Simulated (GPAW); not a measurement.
**2H-MoSTe monolayer in an electric field**

Wanted: the out-of-plane polarisability of 2H-MoSTe monolayer.

Program: GPAW 26.7.0. Level of theory: GPAW, PAW setups; layer in a repeated cell with vacuum, relaxation of atoms and in-plane cell, in the first sound run; inputs show where later runs differ. Results are calculated unless marked as measured.

## (1) The starting structure

The cell holds 3 atoms: 1 Te, 1 Mo and 1 S. Its edges and angles: a = 3.365 Å, b = 3.365 Å, c = 19.499 Å, α = 90.0°, β = 90.0°, γ = 120.0°. Vacuum lies along c.

## (2) Relaxing the atoms

Forces are removed first; all later runs use this geometry.

run.py

```python
import json
import numpy as np
from ase import Atoms
from ase.filters import FrechetCellFilter
from ase.optimize import BFGS
from gpaw import GPAW, PW

slab = Atoms(
    ['Te', 'Mo', 'S'],
    positions=[
        [-0.00000, 1.94278, 8.00000],
        [0.00000, 0.00000, 9.99684],
        [-0.00000, 1.94278, 11.49935]],
    cell=[[3.365, 0.0, 0.0], [-1.6825, 2.91418, 0.0], [0.0, 0.0, 19.4994]],
    pbc=[True, True, True])

slab.calc = GPAW(mode=PW(600), xc='PBE', kpts={'size': (9, 9, 1), 'gamma': True},
                 occupations={'name': 'fermi-dirac', 'width': 0.05}, nbands='160%',
                 convergence={'density': 1e-05}, maxiter=200,
                 symmetry={'tolerance': 1e-3}, txt='slab.txt')
result = {}
# The in-plane cell is free; stress needs a cell that repeats along all three vectors
path = []
opt = BFGS(FrechetCellFilter(slab, mask=[1, 1, 0, 0, 0, 1]), maxstep=0.2)
opt.attach(lambda: path.append((slab.get_potential_energy(), slab.positions.tolist(), slab.get_forces().tolist())))
result['relaxed'] = bool(opt.run(fmax=0.02, steps=45))
result['path'] = path
result['cell'] = slab.cell.tolist()
print('in-plane lattice', slab.cell.cellpar().round(4)[[0, 1, 5]])
energy = slab.get_potential_energy()
fermi = slab.calc.get_fermi_level()
v = slab.calc.get_electrostatic_potential().mean((0, 1)) - fermi
n = slab.calc.get_pseudo_density().mean((0, 1))
L = slab.cell[2, 2]
z = np.arange(len(v)) * L / len(v)
low, high = slab.positions[:, 2].min(), slab.positions[:, 2].max()
below, above = np.interp([low - 5.8, high + 5.8], z, v)
slopes = [np.interp(x, z, np.gradient(v, z)) for x in (low - 5.8, high + 5.8)]
eps = np.array([[slab.calc.get_eigenvalues(k, s) for k in range(len(slab.calc.get_ibz_k_points()))]
                for s in range(slab.calc.get_number_of_spins())]) - fermi
top, bottom = eps[eps < 0].max(), eps[eps > 0].min()
dipole = slab.get_dipole_moment()[2]
print(f'energy {energy:.4f} eV, Fermi level {fermi:.4f} eV, dipole {dipole:.5f} e A')
print(f'potential 5.8 A off the faces, from the Fermi level: lower {below:.4f} eV, upper {above:.4f} eV')
print(f'slope of the potential there: lower {slopes[0]:.5f}, upper {slopes[1]:.5f} eV/A')
print(f'nearest levels on the mesh: {top:.4f} and {bottom:.4f} eV')
print('magnetic moment', round(slab.get_magnetic_moment(), 3))
result.update(energy=energy, fermi=fermi, dipole=dipole, below=below, above=above, slopes=slopes, edges=[top, bottom],
              z=z.tolist(), v=v.tolist(), n=n.tolist(), positions=slab.positions.tolist(),
              forces=slab.get_forces(apply_constraint=False).tolist(), moments=slab.get_magnetic_moments().tolist())
json.dump(result, open('result.json', 'w'))
```

Run with:

```bash
> OMP_NUM_THREADS=1 OPENBLAS_NUM_THREADS=1 python run.py
```

The log of the run:

```text
Step          Energy          fmax
BFGS:    0      -20.070312        1.070922
BFGS:    1      -20.095435        0.832614
BFGS:    2      -20.128555        0.254253
BFGS:    3      -20.130336        0.135161
BFGS:    4      -20.131443        0.084632
BFGS:    5      -20.132426        0.101193
BFGS:    6      -20.132986        0.096275
BFGS:    7      -20.133382        0.042407
BFGS:    8      -20.133458        0.012092
in-plane lattice [  3.3626   3.3626 120.    ]
energy -20.1335 eV, Fermi level -0.2018 eV, dipole -0.11193 e A
potential 5.8 A off the faces, from the Fermi level: lower 4.3818 eV, upper 4.8607 eV
slope of the potential there: lower -0.10576, upper -0.10585 eV/A
nearest levels on the mesh: -0.5102 and 0.5164 eV
magnetic moment 0.0
```

Run time: 3.8 min. Hardware: 1 thread of Arm Neoverse V1, shared host; peak memory 0.32 GiB.

This step gave:

```yaml
dipole_along_the_normal: -0.1119 e·Å
levels_nearest_the_fermi_level_on_the_mesh: -0.5102, 0.5164 eV from the Fermi level
```

The electrostatic potential energy of an electron (without an applied field's), less the Fermi level, planar mean by z:

z (Å), electrostatic potential energy of an electron (without an applied field's), less the Fermi level, planar mean (eV) and a bar from the least value:
```
      0.0        4.6 #############################
      0.5        4.6 #############################
      1.0        4.5 #############################
      1.5        4.5 #############################
      2.0        4.4 #############################
      2.5        4.4 #############################
      3.0        4.3 #############################
      3.5        4.3 #############################
      4.0        4.2 #############################
      4.5        4.1 #############################
      5.0        4.1 #############################
      5.5        4.0 #############################
      6.0        3.8 #############################
      6.5        3.1 ############################
      7.0        0.4 #########################
      7.5       -9.0 ###############
      8.0      -23.7 
      8.5      -14.3 ##########
      9.0       -4.8 ####################
      9.5      -10.9 #############
     10.0      -20.1 ####
     10.5       -9.9 ##############
     11.0       -8.3 ################
     11.5      -16.4 ########
     12.0       -2.4 ######################
     12.5        3.6 ############################
     13.0        4.9 ##############################
     13.5        5.2 ##############################
     14.0        5.2 ##############################
     14.5        5.1 ##############################
     15.0        5.1 ##############################
     15.5        5.0 ##############################
     16.0        5.0 ##############################
     16.5        4.9 ##############################
     17.0        4.9 ##############################
     17.5        4.8 ##############################
     18.0        4.8 ##############################
     18.5        4.7 ##############################
     19.0        4.7 #############################
```

Table of pseudo valence density, planar mean by z:

| z (Å) | pseudo valence density, planar mean (e/Å³) |
| --- | --- |
| 4.5 | 1.3e-4 |
| 5.0 | 5.4e-4 |
| 5.5 | 0.00228 |
| 6.0 | 0.00958 |
| 6.5 | 0.0392 |
| 7.0 | 0.141 |
| 7.5 | 0.322 |
| 8.0 | 0.123 |
| 8.5 | 0.360 |
| 9.0 | 0.365 |
| 9.5 | 0.644 |
| 10.0 | 1.40 |
| 10.5 | 0.627 |
| 11.0 | 0.478 |
| 11.5 | 0.358 |
| 12.0 | 0.302 |
| 12.5 | 0.0932 |
| 13.0 | 0.0200 |
| 13.5 | 0.00412 |
| 14.0 | 8.9e-4 |
| 14.5 | 2.0e-4 |
| 15.0 | 4.7e-5 |

The relaxation lowered the energy of the cell by 0.0631 eV (energies extrapolated to zero smearing; the optimiser's log prints free energies). The largest force left on a free atom is 0.012 eV/Å.

## (3) The slab's potential

With the geometry fixed, the planar mean of the potential gives the vacuum level on each side.

This step: GPAW, PAW setups; slab in vacuum (GPAW 26.7.0).

The cell differs from the one that the last finished run ended in (c 19.499 → 19.373 Å).

run.py, as its differences from that of step 2:

```diff
@@ -3,4 +3,2 @@
 from ase import Atoms
-from ase.filters import FrechetCellFilter
-from ase.optimize import BFGS
 from gpaw import GPAW, PW
@@ -10,21 +8,14 @@
     positions=[
-        [-0.00000, 1.94278, 8.00000],
-        [0.00000, 0.00000, 9.99684],
-        [-0.00000, 1.94278, 11.49935]],
-    cell=[[3.365, 0.0, 0.0], [-1.6825, 2.91418, 0.0], [0.0, 0.0, 19.4994]],
-    pbc=[True, True, True])
+        [0.00000, 1.94141, 8.00000],
+        [-0.00000, 0.00000, 9.89988],
+        [0.00000, 1.94141, 11.37313]],
+    cell=[[3.36262, -0.0, 0.0], [-1.68131, 2.91212, 0.0], [0.0, 0.0, 19.3731]],
+    pbc=[True, True, False])
 
-slab.calc = GPAW(mode=PW(600), xc='PBE', kpts={'size': (9, 9, 1), 'gamma': True},
+slab.calc = GPAW(mode=PW(400), xc='PBE', kpts={'size': (9, 9, 1), 'gamma': True},
                  occupations={'name': 'fermi-dirac', 'width': 0.05}, nbands='160%',
                  convergence={'density': 1e-05}, maxiter=200,
+                 poissonsolver={'dipolelayer': 'xy'},
                  symmetry={'tolerance': 1e-3}, txt='slab.txt')
 result = {}
-# The in-plane cell is free; stress needs a cell that repeats along all three vectors
-path = []
-opt = BFGS(FrechetCellFilter(slab, mask=[1, 1, 0, 0, 0, 1]), maxstep=0.2)
-opt.attach(lambda: path.append((slab.get_potential_energy(), slab.positions.tolist(), slab.get_forces().tolist())))
-result['relaxed'] = bool(opt.run(fmax=0.02, steps=45))
-result['path'] = path
-result['cell'] = slab.cell.tolist()
-print('in-plane lattice', slab.cell.cellpar().round(4)[[0, 1, 5]])
 energy = slab.get_potential_energy()
```

The log of the run:

```text
energy -20.0808 eV, Fermi level -0.1820 eV, dipole -0.07943 e A
potential 5.8 A off the faces, from the Fermi level: lower 3.9060 eV, upper 5.3684 eV
slope of the potential there: lower 0.00002, upper -0.00003 eV/A
nearest levels on the mesh: -0.5025 and 0.5108 eV
magnetic moment 0.0
```

The job ended after 16 s (1 thread; peak memory 0.18 GiB).

Numbers from this step:

```
dipole along the normal                    : -0.07943 e·Å
levels nearest the Fermi level on the mesh : -0.5025, 0.5108 eV from the Fermi level
upper work function                        : 5.368 eV
lower work function                        : 3.906 eV
upper ionisation energy                    : 5.871 eV
```

Electrostatic potential energy of an electron (without an applied field's), less the Fermi level, planar mean against z:

| z (Å) | electrostatic potential energy of an electron (without an applied field's), less the Fermi level, planar mean (eV) |
| --- | --- |
| 0.0 | 4.64 |
| 0.5 | 3.91 |
| 1.0 | 3.91 |
| 1.5 | 3.91 |
| 2.0 | 3.91 |
| 2.5 | 3.91 |
| 3.0 | 3.91 |
| 3.5 | 3.91 |
| 4.0 | 3.91 |
| 4.5 | 3.90 |
| 5.0 | 3.89 |
| 5.5 | 3.84 |
| 6.0 | 3.64 |
| 6.5 | 2.81 |
| 7.0 | -0.456 |
| 7.5 | -11.4 |
| 8.0 | -24.0 |
| 8.5 | -12.0 |
| 9.0 | -4.75 |
| 9.5 | -12.8 |
| 10.0 | -19.5 |
| 10.5 | -8.51 |
| 11.0 | -9.75 |
| 11.5 | -15.0 |
| 12.0 | -0.930 |
| 12.5 | 4.03 |
| 13.0 | 5.09 |
| 13.5 | 5.31 |
| 14.0 | 5.36 |
| 14.5 | 5.37 |
| 15.0 | 5.37 |
| 15.5 | 5.37 |
| 16.0 | 5.37 |
| 16.5 | 5.37 |
| 17.0 | 5.37 |
| 17.5 | 5.37 |
| 18.0 | 5.37 |
| 18.5 | 5.37 |
| 19.0 | 5.30 |

Table of pseudo valence density, planar mean by z:

z (Å), pseudo valence density, planar mean (e/Å³) and a bar from the least value:
```
     0.00       0.00 
     0.43       0.00 
     1.08       0.00 
     1.51       0.00 
     2.15       0.00 
     2.58       0.00 
     3.01       0.00 
     3.66       0.00 
     4.09       0.00 
     4.74       0.00 
     5.17       0.00 
     5.60       0.00 
     6.24       0.02 
     6.67       0.07 ##
     7.32       0.30 ######
     7.75       0.22 #####
     8.18       0.20 ####
     8.83       0.37 ########
     9.26       0.44 #########
     9.90       1.45 ##############################
    10.33       0.73 ###############
    10.98       0.48 ##########
    11.41       0.36 #######
    11.84       0.34 #######
    12.48       0.08 ##
    12.92       0.02 
    13.56       0.00 
    13.99       0.00 
    14.42       0.00 
    15.07       0.00 
    15.50       0.00 
    16.14       0.00 
    16.57       0.00 
    17.01       0.00 
    17.65       0.00 
    18.08       0.00 
    18.73       0.00 
    19.16       0.00
```

The layer is gapped, so the Fermi level lies somewhere inside the gap, set by smearing and numerics, and these work functions are no property of the material; the band edges below the vacuum level are. The potential is flat to 2.8e-5 eV/Å where it is read, so the vacuum is wide enough.

## (4) In a field

A uniform field along the normal polarises the slab; the atoms stay fixed, so this is the electronic response alone.

run.py, as its differences from that of step 3:

```diff
@@ -4,2 +4,3 @@
 from gpaw import GPAW, PW
+from gpaw.external import ConstantElectricField
 
@@ -18,2 +19,3 @@
                  poissonsolver={'dipolelayer': 'xy'},
+                 external=ConstantElectricField(-0.2, [0, 0, 1]),
                  symmetry={'tolerance': 1e-3}, txt='slab.txt')
```

The log of the run:

```text
energy -20.1028 eV, Fermi level -0.1660 eV, dipole -0.14074 e A
potential 5.8 A off the faces, from the Fermi level: lower 3.3095 eV, upper 5.9103 eV
slope of the potential there: lower 0.00002, upper -0.00002 eV/A
nearest levels on the mesh: -0.5176 and 0.5219 eV
magnetic moment 0.0
```

The job ended after 44 s (1 thread; peak memory 0.25 GiB).

This step gave:

| Quantity | Value |
| --- | --- |
| dipole along the normal | -0.1407 e·Å |
| levels nearest the Fermi level on the mesh | -0.5176, 0.5219 eV from the Fermi level |
| potential below the slab, the applied field's own ramp left out | 3.309 eV from the Fermi level |
| potential above the slab, the applied field's own ramp left out | 5.910 eV from the Fermi level |

The electrostatic potential energy of an electron (without an applied field's), less the Fermi level, planar mean by z:

| z (Å) | electrostatic potential energy of an electron (without an applied field's), less the Fermi level, planar mean (eV) |
| --- | --- |
| 0.0 | 4.61 |
| 0.5 | 3.31 |
| 1.0 | 3.31 |
| 1.5 | 3.31 |
| 2.0 | 3.31 |
| 2.5 | 3.31 |
| 3.0 | 3.31 |
| 3.5 | 3.31 |
| 4.0 | 3.31 |
| 4.5 | 3.31 |
| 5.0 | 3.30 |
| 5.5 | 3.25 |
| 6.0 | 3.06 |
| 6.5 | 2.26 |
| 7.0 | -0.947 |
| 7.5 | -11.8 |
| 8.0 | -24.3 |
| 8.5 | -12.2 |
| 9.0 | -4.87 |
| 9.5 | -12.9 |
| 10.0 | -19.5 |
| 10.5 | -8.35 |
| 11.0 | -9.48 |
| 11.5 | -14.6 |
| 12.0 | -0.494 |
| 12.5 | 4.53 |
| 13.0 | 5.61 |
| 13.5 | 5.84 |
| 14.0 | 5.89 |
| 14.5 | 5.91 |
| 15.0 | 5.91 |
| 15.5 | 5.91 |
| 16.0 | 5.91 |
| 16.5 | 5.91 |
| 17.0 | 5.91 |
| 17.5 | 5.91 |
| 18.0 | 5.91 |
| 18.5 | 5.91 |
| 19.0 | 5.80 |

The dipole is now -0.141 e Å, against -0.079 in the run without a field.

## (5) Field on

run.py, as its differences from that of step 4:

```diff
@@ -19,3 +19,3 @@
                  poissonsolver={'dipolelayer': 'xy'},
-                 external=ConstantElectricField(-0.2, [0, 0, 1]),
+                 external=ConstantElectricField(-0.1, [0, 0, 1]),
                  symmetry={'tolerance': 1e-3}, txt='slab.txt')
```

The log of the run:

```text
energy -20.0903 eV, Fermi level -0.1735 eV, dipole -0.10994 e A
potential 5.8 A off the faces, from the Fermi level: lower 3.6070 eV, upper 5.6386 eV
slope of the potential there: lower 0.00002, upper -0.00002 eV/A
nearest levels on the mesh: -0.5101 and 0.5164 eV
magnetic moment 0.0
```

Elapsed: 44 s, on 1 thread; peak memory 0.25 GiB.

This step gave:

```yaml
dipole_along_the_normal: -0.1099 e·Å
levels_nearest_the_fermi_level_on_the_mesh: -0.5101, 0.5164 eV from the Fermi level
potential_below_the_slab_the_applied_field_s_own_ramp_left_out: 3.607 eV from the Fermi level
potential_above_the_slab_the_applied_field_s_own_ramp_left_out: 5.639 eV from the Fermi level
```

The electrostatic potential energy of an electron (without an applied field's), less the Fermi level, planar mean by z:

| z (Å) | electrostatic potential energy of an electron (without an applied field's), less the Fermi level, planar mean (eV) |
| --- | --- |
| 0.0 | 4.62 |
| 0.5 | 3.61 |
| 1.0 | 3.61 |
| 1.5 | 3.61 |
| 2.0 | 3.61 |
| 2.5 | 3.61 |
| 3.0 | 3.61 |
| 3.5 | 3.61 |
| 4.0 | 3.61 |
| 4.5 | 3.60 |
| 5.0 | 3.59 |
| 5.5 | 3.55 |
| 6.0 | 3.35 |
| 6.5 | 2.53 |
| 7.0 | -0.701 |
| 7.5 | -11.6 |
| 8.0 | -24.1 |
| 8.5 | -12.1 |
| 9.0 | -4.81 |
| 9.5 | -12.9 |
| 10.0 | -19.5 |
| 10.5 | -8.43 |
| 11.0 | -9.61 |
| 11.5 | -14.8 |
| 12.0 | -0.712 |
| 12.5 | 4.28 |
| 13.0 | 5.35 |
| 13.5 | 5.57 |
| 14.0 | 5.62 |
| 14.5 | 5.64 |
| 15.0 | 5.64 |
| 15.5 | 5.64 |
| 16.0 | 5.64 |
| 16.5 | 5.64 |
| 17.0 | 5.64 |
| 17.5 | 5.64 |
| 18.0 | 5.64 |
| 18.5 | 5.64 |
| 19.0 | 5.55 |

The dipole is now -0.110 e Å, against -0.079 in the run without a field.

## (6) Field on

run.py, as its differences from that of step 5:

```diff
@@ -19,3 +19,3 @@
                  poissonsolver={'dipolelayer': 'xy'},
-                 external=ConstantElectricField(-0.1, [0, 0, 1]),
+                 external=ConstantElectricField(-0.05, [0, 0, 1]),
                  symmetry={'tolerance': 1e-3}, txt='slab.txt')
```

The log of the run:

```text
energy -20.0851 eV, Fermi level -0.1777 eV, dipole -0.09454 e A
potential 5.8 A off the faces, from the Fermi level: lower 3.7564 eV, upper 5.5033 eV
slope of the potential there: lower 0.00001, upper -0.00002 eV/A
nearest levels on the mesh: -0.5063 and 0.5136 eV
magnetic moment 0.0
```

Wall time 44 s (1 thread); peak memory 0.25 GiB.

Electrostatic potential energy of an electron (without an applied field's), less the Fermi level, planar mean against z:

| z (Å) | electrostatic potential energy of an electron (without an applied field's), less the Fermi level, planar mean (eV) |
| --- | --- |
| 0.0 | 4.63 |
| 0.5 | 3.76 |
| 1.0 | 3.76 |
| 1.5 | 3.76 |
| 2.0 | 3.76 |
| 2.5 | 3.76 |
| 3.0 | 3.76 |
| 3.5 | 3.76 |
| 4.0 | 3.76 |
| 4.5 | 3.75 |
| 5.0 | 3.74 |
| 5.5 | 3.69 |
| 6.0 | 3.50 |
| 6.5 | 2.67 |
| 7.0 | -0.578 |
| 7.5 | -11.5 |
| 8.0 | -24.0 |
| 8.5 | -12.0 |
| 9.0 | -4.78 |
| 9.5 | -12.9 |
| 10.0 | -19.5 |
| 10.5 | -8.47 |
| 11.0 | -9.68 |
| 11.5 | -14.9 |
| 12.0 | -0.821 |
| 12.5 | 4.15 |
| 13.0 | 5.22 |
| 13.5 | 5.44 |
| 14.0 | 5.49 |
| 14.5 | 5.50 |
| 15.0 | 5.50 |
| 15.5 | 5.50 |
| 16.0 | 5.50 |
| 16.5 | 5.50 |
| 17.0 | 5.50 |
| 17.5 | 5.50 |
| 18.0 | 5.50 |
| 18.5 | 5.50 |
| 19.0 | 5.43 |

## (7) In a field

run.py, as its differences from that of step 6:

```diff
@@ -19,3 +19,3 @@
                  poissonsolver={'dipolelayer': 'xy'},
-                 external=ConstantElectricField(-0.05, [0, 0, 1]),
+                 external=ConstantElectricField(0.05, [0, 0, 1]),
                  symmetry={'tolerance': 1e-3}, txt='slab.txt')
```

The log of the run:

```text
energy -20.0772 eV, Fermi level -0.1866 eV, dipole -0.06372 e A
potential 5.8 A off the faces, from the Fermi level: lower 4.0563 eV, upper 5.2338 eV
slope of the potential there: lower 0.00001, upper -0.00003 eV/A
nearest levels on the mesh: -0.4988 and 0.5081 eV
magnetic moment 0.0
```

The job ended after 44 s (1 thread; peak memory 0.25 GiB).

## (8) Field on

run.py, as its differences from that of step 7:

```diff
@@ -19,3 +19,3 @@
                  poissonsolver={'dipolelayer': 'xy'},
-                 external=ConstantElectricField(0.05, [0, 0, 1]),
+                 external=ConstantElectricField(0.1, [0, 0, 1]),
                  symmetry={'tolerance': 1e-3}, txt='slab.txt')
```

The log of the run:

```text
energy -20.0744 eV, Fermi level -0.1915 eV, dipole -0.04830 e A
potential 5.8 A off the faces, from the Fermi level: lower 4.2069 eV, upper 5.0995 eV
slope of the potential there: lower 0.00001, upper -0.00003 eV/A
nearest levels on the mesh: -0.4950 and 0.5054 eV
magnetic moment 0.0
```

Run time: 44 s. Hardware: 1 thread; peak memory 0.25 GiB.

Electrostatic potential energy of an electron (without an applied field's), less the Fermi level, planar mean against z:

| z (Å) | electrostatic potential energy of an electron (without an applied field's), less the Fermi level, planar mean (eV) |
| --- | --- |
| 0.0 | 4.65 |
| 0.5 | 4.21 |
| 1.0 | 4.21 |
| 1.5 | 4.21 |
| 2.0 | 4.21 |
| 2.5 | 4.21 |
| 3.0 | 4.21 |
| 3.5 | 4.21 |
| 4.0 | 4.21 |
| 4.5 | 4.20 |
| 5.0 | 4.19 |
| 5.5 | 4.14 |
| 6.0 | 3.93 |
| 6.5 | 3.08 |
| 7.0 | -0.210 |
| 7.5 | -11.2 |
| 8.0 | -23.8 |
| 8.5 | -11.9 |
| 9.0 | -4.69 |
| 9.5 | -12.8 |
| 10.0 | -19.6 |
| 10.5 | -8.60 |
| 11.0 | -9.88 |
| 11.5 | -15.1 |
| 12.0 | -1.15 |
| 12.5 | 3.79 |
| 13.0 | 4.83 |
| 13.5 | 5.04 |
| 14.0 | 5.09 |
| 14.5 | 5.10 |
| 15.0 | 5.10 |
| 15.5 | 5.10 |
| 16.0 | 5.10 |
| 16.5 | 5.10 |
| 17.0 | 5.10 |
| 17.5 | 5.10 |
| 18.0 | 5.10 |
| 18.5 | 5.10 |
| 19.0 | 5.06 |

The dipole is now -0.0483 e Å, against -0.079 in the run without a field.

(Continued in part 2 of 2.)

[Logs are printed without paths, hosts, clocks, repeated set-up lines and the standing remarks that a program may print on its own settings, such as how far it seeks lower states.]

[Hosts, paths, dates, database ids (printed as entryN), source tags and the programs' standing remarks are cut or masked in the printed files.]
